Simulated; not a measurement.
# Is the response still linear at 0.3 V/Å? honeycomb BAs 3 layers, AA'

The dipole of a slab grows in proportion to a weak field along its normal. Does the weak-field slope carry to a strong field?

**Method.** Plane waves with PAW datasets (the program's set soft_1), PBE-D3(BJ); atoms held at their relaxed places, 18 Å of vacuum, dipole correction, cell area 9.84 Å², 18×18 k-points, smearing 0.02585 eV. Without field the slab has a gap of 0.69 eV.

| run | field (V/Å) | dipole (e·Å) |
| --- | --- | --- |
| run 1 | −0.10 | −0.05096 |
| run 2 | 0.00 | 0.00000 |
| run 3 | 0.10 | 0.05096 |
| run 4 | 0.30 | ? |

**Question.** What value belongs in the row marked “?”, and how far can the other rows tell?

A least-squares line through the 3 rows shown has slope 0.509600 and intercept 0.000000; no row lies more than 0.00001 e·Å off it. A perfect conductor with that slope would be 180.95 × 0.50960 / 9.84 = 9.37 Å thick. At 0.30 it gives 0.509600 × 0.30 + 0.000000 = 0.15288 e·Å, beyond the rows fitted. Rounding and scatter of the rows alone allow about ±0.00001 e·Å there.

The run itself gives 0.15402 e·Å: a miss of +0.00114 e·Å. That is under 1 % of the induced dipole, so the response is still linear.

Caveats: Ions are held, so this is the electronic response. Of the series that stay linear within 1 %, this collection keeps about one in seven, and it keeps all that bend.

Measured cost of this study's runs, whether or not they are used above (PBE-D3(BJ), BAs, 6 atoms, cutoff 420 eV), all on 2 threads of AMD EPYC 9R14 (Zen 4), shared host:

| run | k-mesh | runs | wall time |
| --- | --- | --- | --- |
| cell relaxation | 12×12×1 | 1 | 82 s |
| SCF, bands and DOS | 18×18×1 | 1 | 17 s |
| SCF and bands | 18×18×1 | 4 | 18 to 19 s each |
